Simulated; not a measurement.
# Σ5 (001) twist boundary in Ge (77 atoms): cheaper and dearer calculations compared

One fixed geometry of Σ5 (001) twist boundary in Ge (77 atoms) is solved on a ladder of settings. A setting counts as converged where the r.m.s. difference of forces stays under 1 % of the r.m.s. force.

Calculated with an electronic-structure code; Kohn-Sham DFT, PBE, PAW (set soft_2), plane waves.

**1. The structure**

The cell holds 77 atoms: 77 Ge. Cell: a = 8.946 Å, b = 8.946 Å, c = 22.565 Å, α = 90.0°, β = 90.0°, γ = 90.0°. It derives from Ge (diamond-structure). Diamond-structure Ge (a = 5.658 Å); two grains turned against each other by 36.87 deg about [001]; 1 x 1 coincidence cells, 2 lattice periods a grain, two boundaries a cell, upper grain shifted by [0.031, 0.71] of the boundary cell and opened by 0.2 Å, one atom of each pair nearer than 2.009 Å removed; minimised with a classical potential (one cell length free). Regions: lower grain, 40 atoms (40 Ge); upper grain, 37 atoms (37 Ge).

What the set-up can't give: The host structure and its lattice constant were typed by rule, without a check against the phase diagram.

**2. Plane-wave single point**

The first run fixes the reference, at a cutoff of 420 eV.

The input, input.yaml:

```yaml
crystal:
  lattice:
    - [8.94608, 0.0, 0.0]
    - [0.0, 8.94608, 0.0]
    - [0.0, 0.0, 22.5646]
  atoms:
    - { symbol: Ge, position: [0.99582, 0.98653, 0.01118] }
    - { symbol: Ge, position: [0.18973, 0.09251, 0.07458] }
    - { symbol: Ge, position: [0.38364, 0.19422, 0.01407] }
    - { symbol: Ge, position: [0.59294, 0.28926, 0.07196] }
    - { symbol: Ge, position: [0.81103, 0.35563, 0.00936] }
    - { symbol: Ge, position: [0.99156, 0.49522, 0.07048] }
    - { symbol: Ge, position: [0.68829, 0.0961, 0.13496] }
    - { symbol: Ge, position: [0.8876, 0.19653, 0.1951] }
    - { symbol: Ge, position: [0.1936, 0.59676, 0.00984] }
    - { symbol: Ge, position: [0.39761, 0.70001, 0.06851] }
    - { symbol: Ge, position: [0.59845, 0.82449, 0.0041] }
    - { symbol: Ge, position: [0.7902, 0.90193, 0.07416] }
    - { symbol: Ge, position: [0.08844, 0.29577, 0.1335] }
    - { symbol: Ge, position: [0.28838, 0.39763, 0.19333] }
    - { symbol: Ge, position: [0.49236, 0.49641, 0.13098] }
    - { symbol: Ge, position: [0.68753, 0.59612, 0.19361] }
    - { symbol: Ge, position: [0.88653, 0.69467, 0.13226] }
    - { symbol: Ge, position: [0.08609, 0.79486, 0.19394] }
    - { symbol: Ge, position: [0.98389, 0.99478, 0.25632] }
    - { symbol: Ge, position: [0.18289, 0.09595, 0.31724] }
    - { symbol: Ge, position: [0.38325, 0.19512, 0.25484] }
    - { symbol: Ge, position: [0.58225, 0.29516, 0.31488] }
    - { symbol: Ge, position: [0.78481, 0.39561, 0.25499] }
    - { symbol: Ge, position: [0.98269, 0.49648, 0.31628] }
    - { symbol: Ge, position: [0.67619, 0.10051, 0.37907] }
    - { symbol: Ge, position: [0.87798, 0.20246, 0.43899] }
    - { symbol: Ge, position: [0.29056, 0.89287, 0.13325] }
    - { symbol: Ge, position: [0.48681, 0.99581, 0.19462] }
    - { symbol: Ge, position: [0.18497, 0.59636, 0.25489] }
    - { symbol: Ge, position: [0.38446, 0.6993, 0.31529] }
    - { symbol: Ge, position: [0.58555, 0.79663, 0.25529] }
    - { symbol: Ge, position: [0.78065, 0.89655, 0.31832] }
    - { symbol: Ge, position: [0.08029, 0.29748, 0.37778] }
    - { symbol: Ge, position: [0.27995, 0.41852, 0.43609] }
    - { symbol: Ge, position: [0.48194, 0.49635, 0.37258] }
    - { symbol: Ge, position: [0.6761, 0.57475, 0.43997] }
    - { symbol: Ge, position: [0.87873, 0.69262, 0.37895] }
    - { symbol: Ge, position: [0.08076, 0.79072, 0.43897] }
    - { symbol: Ge, position: [0.28117, 0.89427, 0.37863] }
    - { symbol: Ge, position: [0.46818, 0.00955, 0.44375] }
    - { symbol: Ge, position: [0.64957, 0.9094, 0.51329] }
    - { symbol: Ge, position: [0.74842, 0.10834, 0.57357] }
    - { symbol: Ge, position: [0.9491, 0.51382, 0.57331] }
    - { symbol: Ge, position: [0.95197, 0.01479, 0.63327] }
    - { symbol: Ge, position: [0.04768, 0.21548, 0.69477] }
    - { symbol: Ge, position: [0.1568, 0.92022, 0.57177] }
    - { symbol: Ge, position: [0.2705, 0.11406, 0.51038] }
    - { symbol: Ge, position: [0.35794, 0.31387, 0.57317] }
    - { symbol: Ge, position: [0.46387, 0.51223, 0.51174] }
    - { symbol: Ge, position: [0.5489, 0.71515, 0.57446] }
    - { symbol: Ge, position: [0.34846, 0.81365, 0.63435] }
    - { symbol: Ge, position: [0.44594, 0.01448, 0.69532] }
    - { symbol: Ge, position: [0.55125, 0.21307, 0.63499] }
    - { symbol: Ge, position: [0.64668, 0.41539, 0.69579] }
    - { symbol: Ge, position: [0.74905, 0.61468, 0.63474] }
    - { symbol: Ge, position: [0.84961, 0.81491, 0.69508] }
    - { symbol: Ge, position: [0.64559, 0.91453, 0.75508] }
    - { symbol: Ge, position: [0.74144, 0.11615, 0.81512] }
    - { symbol: Ge, position: [0.84625, 0.31572, 0.75575] }
    - { symbol: Ge, position: [0.94458, 0.5143, 0.81788] }
    - { symbol: Ge, position: [0.93145, 0.01411, 0.87675] }
    - { symbol: Ge, position: [0.99288, 0.21348, 0.94678] }
    - { symbol: Ge, position: [0.1512, 0.41354, 0.63345] }
    - { symbol: Ge, position: [0.24667, 0.61431, 0.69547] }
    - { symbol: Ge, position: [0.04782, 0.71429, 0.75711] }
    - { symbol: Ge, position: [0.14234, 0.91799, 0.81853] }
    - { symbol: Ge, position: [0.24482, 0.11434, 0.75669] }
    - { symbol: Ge, position: [0.34082, 0.3109, 0.81944] }
    - { symbol: Ge, position: [0.4433, 0.5135, 0.75739] }
    - { symbol: Ge, position: [0.54295, 0.71756, 0.81658] }
    - { symbol: Ge, position: [0.34696, 0.8242, 0.87885] }
    - { symbol: Ge, position: [0.46548, 0.01098, 0.94292] }
    - { symbol: Ge, position: [0.54752, 0.2142, 0.8778] }
    - { symbol: Ge, position: [0.63489, 0.42768, 0.93481] }
    - { symbol: Ge, position: [0.74365, 0.61921, 0.87613] }
    - { symbol: Ge, position: [0.83615, 0.81555, 0.94241] }
    - { symbol: Ge, position: [0.13061, 0.39744, 0.88182] }
kpoints:
  mp_grid: { grid: [2, 2, 1] }
hamiltonian:
  xc: pbe
scf:
  occupations: { method: gaussian, width: 0.05 }
output:
  forces: true
  stress: true
  populations: true
  dos:
    method: { smearing: { sigma: 0.08 } }
    de: 0.1
    projected:
      site_lists:
        Ge: [Ge]
        lower_grain: [0, 1, 2, 3, 4, 5, 6, 7, 8, 9, 10, 11, 12, 13, 14, 15, 16, 17, 18, 19, 20, 21, 22, 23, 24, 25, 26, 27, 28, 29, 30, 31, 32, 33, 34, 35, 36, 37, 38, 39]
        upper_grain: [40, 41, 42, 43, 44, 45, 46, 47, 48, 49, 50, 51, 52, 53, 54, 55, 56, 57, 58, 59, 60, 61, 62, 63, 64, 65, 66, 67, 68, 69, 70, 71, 72, 73, 74, 75, 76]
  eigenvalues: true
  write_density: true
  write_potential: true
  volumetric_format: npy
```

On the command line:

```
dft run input.yaml --threads 8 --pin off --max-ram 15872MiB --backend cpu --events-out ev --progress --plain --runs-dir out
```

Numbers of over 12 decimals in the logs are rounded to 6 here.

What it wrote:

```text
Engine: dft, x86_64-unknown-linux-gnu
Pseudopotentials: kind: paw
Pseudopotential: Ge, paw, valence charge 14, recommended cutoff 420 eV (normal), Ge.paw
[... 5 lines on functional and potentials left out ...]
Crystal: 77 atoms, lattice volume = 1805.898 Å³
Basis set: ecut = 420 eV, 35251 PW (Γ), exchange–correlation on 120×120×320 points (8 copies of the dense FFT grid, shifted against one another)
Bands: 647, of which v1, the nominal top of the filled ones, is band 539 counted from 1 (538 counted from 0)
Symmetry: 1 space group operations
Space group: P1 (ITA 1), of the structure as read, at distance tolerance 1.2e-4 Å
k-points: 4
[... 3 lines on functional and potentials left out ...]
Initial density: superposition of atomic densities (neutral atoms: chi_scale 0, normalization atom), corrected by the library's trained network
Initial wavefunctions: pseudopotential atomic-orbital guess
Functional: x = pbe(κ = 0.804, μ = 0.219515), c = pbe(β = 0.066725)
SCF iter   1: F=—  HF=-330694.821323 eV  |F-HF|=—  |Δ(HF+E_count)|=         —  Δρ=2.87e-3  dr2=4.45e-1  ethr=1.77e-3  ⟨swp⟩=6.0  Hψ=9191  notcnv=0
preconditioner: auto → LDOS  [metal: Δε(μ)=0.027 eV  Ē_g=22.260 eV  σ=0.050 eV  W_gap=0.29  n_scr=484 (ndim 8)  ℏωp=28.7 eV  f_vac=0.068  D(μ)=20.97/eV (n_scr^D=86)  β→1.0]
SCF iter   2: F=—  HF=-330694.775303 eV  |F-HF|=—  |Δ(HF+E_count)|=   4.60e-2  Δρ=1.89e-3  dr2=2.37e-1  ethr=4.13e-5  ⟨swp⟩=2.0  Hψ=5174  notcnv=0  defer=394
SCF iter   3: F=—  HF=-330694.728167 eV  |F-HF|=—  |Δ(HF+E_count)|=   4.71e-2  Δρ=4.85e-4  dr2=1.42e-2  ethr=2.20e-5  ⟨swp⟩=2.0  Hψ=4262  notcnv=0  defer=394
SCF iter   4: F=—  HF=-330694.726648 eV  |F-HF|=—  |Δ(HF+E_count)|=   1.52e-3  Δρ=2.07e-4  dr2=2.18e-3  ethr=1.32e-6  ⟨swp⟩=2.2  Hψ=3533  notcnv=0  defer=394
SCF iter   5: F=—  HF=-330694.726553 eV  |F-HF|=—  |Δ(HF+E_count)|=   9.49e-5  Δρ=1.08e-4  dr2=9.17e-4  ethr=2.02e-7  ⟨swp⟩=2.0  Hψ=3297  notcnv=0  defer=394
SCF iter   6: F=—  HF=-330694.726458 eV  |F-HF|=—  |Δ(HF+E_count)|=   9.46e-5  Δρ=5.35e-5  dr2=1.85e-4  ethr=8.51e-8  ⟨swp⟩=2.0  Hψ=2858  notcnv=0  defer=394
SCF iter   7: F=—  HF=-330694.726441 eV  |F-HF|=—  |Δ(HF+E_count)|=   1.68e-5  Δρ=2.58e-5  dr2=4.40e-5  ethr=1.72e-8  ⟨swp⟩=2.0  Hψ=2836  notcnv=0  defer=394
SCF iter   8: F=—  HF=-330694.726481 eV  |F-HF|=—  |Δ(HF+E_count)|=   3.98e-5  Δρ=1.04e-5  dr2=6.60e-6  ethr=4.08e-9  ⟨swp⟩=2.0  Hψ=4639  notcnv=0  defer=394
SCF iter   9: F=—  HF=-330694.726481 eV  |F-HF|=—  |Δ(HF+E_count)|=   3.70e-8  Δρ=4.13e-6  dr2=6.43e-7  ethr=6.12e-10  ⟨swp⟩=2.0  Hψ=2837  notcnv=0  defer=394
SCF iter  10: F=—  HF=-330694.726481 eV  |F-HF|=—  |Δ(HF+E_count)|=   1.14e-7  Δρ=1.60e-6  dr2=1.33e-7  ethr=5.96e-11  ⟨swp⟩=2.0  Hψ=4220  notcnv=0  defer=394
SCF iter  11: F=-330694.726481 eV  HF=-330694.726481 eV  |F-HF|=1.37e-8  |Δ(HF+E_count)|=   5.47e-9  Δρ=7.39e-7  dr2=2.43e-8  ethr=9.28e-12  ⟨swp⟩=12.0  Hψ=16883  notcnv=0
SCF 1 converged in 11 iterations: F = -330694.726481 eV  dr2 = 2.43e-8
  greatest PAW one-centre occupation: 0.998 electrons in one spin orbital (limit 2), on the Ge atom at site 42 (counted from 0), in its partial waves of l = 2
SCF converged after 11 iterations
Free energy (F): -330694.726481 eV
Harris-Foulkes:  -330694.726481 eV  (|F-HF|=1.37e-8)
Internal energy: -330694.696813 eV  (E = F + TS)
E sigma→0 (E₀):  -330694.711647 eV
Entropy (-TS):   -0.029668 eV (-0.385 meV/atom)
Fermi energy:    7.979880 eV
--- Per-component energies (eV) ---
  E_band       = -12013.536659
  E_kinetic    = 8582.252253
  E_local      = -198288.198274  (includes V_loc(G=0)·N_el)
  E_nonlocal   = 32190.648543
  E_hartree    = 87241.171785
  E_xc         = -5820.693503
  E_vxc        = -4974.825932  (∫ρ·V_xc dr)
  E_paw        = -155480.650170  (= ΣΔE_a)
  E_vpaw       = -24005.779137  (= ΣTr[D̂ρ^β])
  E_aug_tail   = 0.025608  (compensation charges beyond the density's cutoff)
  E_ewald      = -99119.253056
  E_smearing   = -0.029668  (= −TS)
  E_closure    = 0.000000  (closes the sum)
  Σ components = -330694.726481   (vs F -330694.726481, Δ=0.00e0)
--- Forces (eV/Å), atoms counted from 1 ---
  atom   1  Ge     0.69047352    -0.48790966     0.17456847
  atom   2  Ge    -0.01265176    -0.11329460     0.12893415
  atom   3  Ge    -0.47913181     0.77103865    -0.43589801
  atom   4  Ge     0.21093177    -0.23102482    -0.17566363
  atom   5  Ge    -0.09145836     0.13487141     0.08726308
  atom   6  Ge    -0.06303370     0.14252475    -0.17938007
  atom   7  Ge    -0.10500631    -0.07586561     0.53255964
  atom   8  Ge     0.05319102     0.08973286     0.00334136
  atom   9  Ge    -0.10908392    -0.26774578    -1.73599055
  atom  10  Ge     0.22482291    -0.00780975    -0.38387846
  atom  11  Ge    -0.06995833    -0.06415641     0.05553254
  atom  12  Ge    -0.32278160     0.40162782     0.17955151
  atom  13  Ge    -0.19430072    -0.10220094     0.03802728
  atom  14  Ge     0.12767830     0.02964994    -0.08920249
[...]
atom  76  Ge     0.26045599    -0.68320583    -0.18916464
  atom  77  Ge     0.45105866     0.49186008     1.30492953
  max |Σ_I F_I| component: 1.13e-5 eV/Å
--- Stress (GPa, compression-positive) ---
        4.125176       0.069575       0.837254
        0.069575       3.842687      -0.420470
        0.837254      -0.420470       6.118101
  P = ⅓ Tr σ = 4.6953 GPa (46.953 kbar)
--- Band table (eV) ---
  k-point 0: bands = ["-16.9053", "-16.8918", "-16.8828", "-16.8814", [... 631 levels ...], "13.0200", "13.0346", "13.0984", "13.1345", "13.1673", "13.2004", "13.2556", "13.2846", "13.3103", "13.3493", "13.3945", "13.4231"]
[...]
--- Löwdin populations: 77 sites ---
  site symbol       q [e]
     0     Ge     13.9899
     1     Ge     13.9855
     2     Ge     14.0275
[...]
76     Ge     13.9424
  spilling = 0.001681 (of n_electrons = 1078.000000)
```

It took 97 s on 8 threads of Intel Xeon Platinum 8488C (Sapphire Rapids), shared host; peak memory 11 GiB; 12 min of CPU time.

The column dr2 measures how far the density is from self-consistency, as an energy; F and HF (Harris–Foulkes) agree once it is small.

The program notes that it cut back its work space to fit the memory limit.

The run gave:

```
free energy                             : -330694.7265 eV
free energy per atom                    : -4294.7367 eV/atom
SCF cycles                              : 11
pressure                                : 4.695 GPa
r.m.s. force component                  : 0.3411 eV/Å
longest force                           : 1.76 eV/Å
Fermi energy                            : 7.98 eV
levels partly filled by over 2 per cent : 5
spilling of the projection              : 0.001681
```

The r.m.s. force component of 0.34 eV/Å and the pressure of 4.7 GPa set the scale for the differences below.

**3. Cutoff 350 eV**

A lower cutoff means fewer plane waves; the question is what that does to the forces. It goes from 420 to 350 eV.

Changes to input.yaml since step 2:

```diff
@@ -26,4 +26,3 @@
   eigenvalues: true
-  write_density: true
-  write_potential: true
-  volumetric_format: npy
+basis:
+  ecutwfc: "350 eV"
```

What it wrote:

```text
Warning: basis.ecutwfc = 350 eV is below the records' recommended 420 eV, and the density's cutoff is lower with it unless basis.ecutrho_ratio is high enough to keep the records' density cutoff: compare with a run at a higher cutoff
[...]
Crystal: 77 atoms, lattice volume = 1805.898 Å³
Basis set: ecut = 350 eV, 26837 PW (Γ), exchange–correlation on 120×120×288 points (8 copies of the dense FFT grid, shifted against one another)
Bands: 647, of which v1, the nominal top of the filled ones, is band 539 counted from 1 (538 counted from 0)
Symmetry: 1 space group operations
[...]
k-points: 4
[...]
SCF iter   1: F=—  HF=-330694.119250 eV  |F-HF|=—  |Δ(HF+E_count)|=         —  Δρ=2.90e-3  dr2=4.44e-1  ethr=1.77e-3  ⟨swp⟩=6.0  Hψ=9177  notcnv=0  defer=4
[...]
SCF iter  10: F=—  HF=-330694.029220 eV  |F-HF|=—  |Δ(HF+E_count)|=   1.27e-7  Δρ=1.60e-6  dr2=1.36e-7  ethr=5.82e-11  ⟨swp⟩=2.0  Hψ=3139  notcnv=0  defer=394
SCF iter  11: F=-330694.029220 eV  HF=-330694.029220 eV  |F-HF|=1.37e-8  |Δ(HF+E_count)|=   3.38e-9  Δρ=6.88e-7  dr2=2.24e-8  ethr=9.28e-12  ⟨swp⟩=8.0  Hψ=10887  notcnv=0
SCF 1 converged in 11 iterations: F = -330694.029220 eV  dr2 = 2.24e-8
[...]
SCF converged after 11 iterations
Free energy (F): -330694.029220 eV
[...]
Internal energy: -330693.999550 eV  (E = F + TS)
E sigma→0 (E₀):  -330694.014385 eV
Entropy (-TS):   -0.029671 eV (-0.385 meV/atom)
Fermi energy:    7.979988 eV
[...]
Σ components = -330694.029220   (vs F -330694.029220, Δ=0.00e0)
--- Forces (eV/Å), atoms counted from 1 ---
  atom   1  Ge     0.69195408    -0.48916278     0.17456424
  atom   2  Ge    -0.01240340    -0.11324774     0.12895659
  atom   3  Ge    -0.48069654     0.77276905    -0.43695758
  atom   4  Ge     0.21116249    -0.23190966    -0.17531472
[...]
atom  77  Ge     0.45245605     0.49380999     1.30731008
  max |Σ_I F_I| component: 5.48e-6 eV/Å
--- Stress (GPa, compression-positive) ---
        4.159522       0.071333       0.834057
        0.071333       3.874883      -0.420094
        0.834057      -0.420094       6.150000
  P = ⅓ Tr σ = 4.7281 GPa (47.281 kbar)
--- Band table (eV) ---
[...]
--- Löwdin populations: 77 sites ---
  site symbol       q [e]
     0     Ge     13.9899
     1     Ge     13.9856
     2     Ge     14.0275
[...]
76     Ge     13.9424
  spilling = 0.001679 (of n_electrons = 1078.000000)
```

The job ended after 70 s (8 threads; peak memory 11 GiB; 8.5 min of CPU time).

The program notes that the cutoff lies under the one recommended for these potentials.

Forces differ from the reference by 0.82 meV/Å r.m.s., 0.24 % of their size, well within a tolerance of 1 %; the energy by +9.1 meV/atom and the pressure by +0.033 GPa.

**4. Functional r2SCAN (500 eV)**

The meta-GGA r2SCAN uses the kinetic energy density as well as the density and its gradient. Besides, the cutoff goes from 420 to 500 eV.

This step: Kohn-Sham DFT, r2SCAN, PAW (set soft_2), plane waves.

Changes to input.yaml since step 3:

```diff
@@ -10,3 +10,3 @@
 hamiltonian:
-  xc: pbe
+  xc: r2scan
 scf:
@@ -26,3 +26 @@
   eigenvalues: true
-basis:
-  ecutwfc: "350 eV"
```

What it wrote:

```text
[...]
Crystal: 77 atoms, lattice volume = 1805.898 Å³
Basis set: ecut = 500 eV, 45799 PW (Γ), exchange–correlation on 288×288×720 points (64 copies of the dense FFT grid, shifted against one another)
Bands: 647, of which v1, the nominal top of the filled ones, is band 539 counted from 1 (538 counted from 0)
Symmetry: 1 space group operations
[...]
k-points: 4
[...]
SCF iter   1: F=—  HF=-331302.872409 eV  |F-HF|=—  |Δ(HF+E_count)|=         —  Δρ=6.85e-3  dr2=7.40e-1  dr2_τ=1.64e-1  ethr=1.77e-3  ⟨swp⟩=5.8  Hψ=9016  notcnv=0  defer=93
[...]
SCF iter  10: F=—  HF=-331303.200789 eV  |F-HF|=—  |Δ(HF+E_count)|=   1.56e-7  Δρ=2.93e-6  dr2=4.25e-7  dr2_τ=2.10e-9  ethr=2.89e-10  ⟨swp⟩=2.0  Hψ=3099  notcnv=0  defer=391
SCF iter  11: F=-331303.200789 eV  HF=-331303.200789 eV  |F-HF|=5.31e-8  |Δ(HF+E_count)|=   5.33e-8  Δρ=1.38e-6  dr2=9.96e-8  dr2_τ=4.97e-10  ethr=9.28e-12  ⟨swp⟩=10.2  Hψ=11791  notcnv=0
SCF 1 converged in 11 iterations: F = -331303.200789 eV  dr2 = 9.96e-8
[...]
SCF converged after 11 iterations
Free energy (F): -331303.200789 eV
[...]
Internal energy: -331303.171229 eV  (E = F + TS)
E sigma→0 (E₀):  -331303.186009 eV
Entropy (-TS):   -0.029559 eV (-0.384 meV/atom)
Fermi energy:    7.859815 eV
[...]
Σ components = -331303.200789   (vs F -331303.200789, Δ=0.00e0)
--- Forces (eV/Å), atoms counted from 1 ---
  atom   1  Ge     0.66967012    -0.41423605     0.29226138
  atom   2  Ge     0.08279478    -0.16228295     0.13911309
  atom   3  Ge    -0.49270188     0.68310535    -0.35063995
  atom   4  Ge     0.22834467    -0.37976180    -0.12158226
[...]
atom  77  Ge     0.39847272     0.44449750     1.29236460
  max |Σ_I F_I| component: 3.25e-5 eV/Å
--- Stress (GPa, compression-positive) ---
        1.190602      -0.099895       0.901304
       -0.099895       1.146443      -0.472801
        0.901304      -0.472801       3.617987
  P = ⅓ Tr σ = 1.9850 GPa (19.850 kbar)
--- Band table (eV) ---
[...]
--- Löwdin populations: 77 sites ---
  site symbol       q [e]
     0     Ge     13.9906
     1     Ge     13.9789
     2     Ge     14.0452
[...]
76     Ge     13.9312
  spilling = 0.001812 (of n_electrons = 1078.000000)
```

The job ended after 2.7 min (8 threads; peak memory 11 GiB; 19 min of CPU time).

Forces differ from the reference by 62 meV/Å r.m.s., 18 % of their size; the pressure by -2.7 GPa. It took 2.7 min and 11 cycles; the reference's time can't be set against it, since the two runs asked for unlike analyses.

(Continued in part 2 of 3.)

[Logs are printed without paths, hosts, clocks, repeated set-up lines and the standing remarks that a program may print on its own settings, such as how far it seeks lower states.]

[Hosts, paths, dates, database ids (printed as entryN), source tags and the programs' standing remarks are cut or masked in the printed files.]
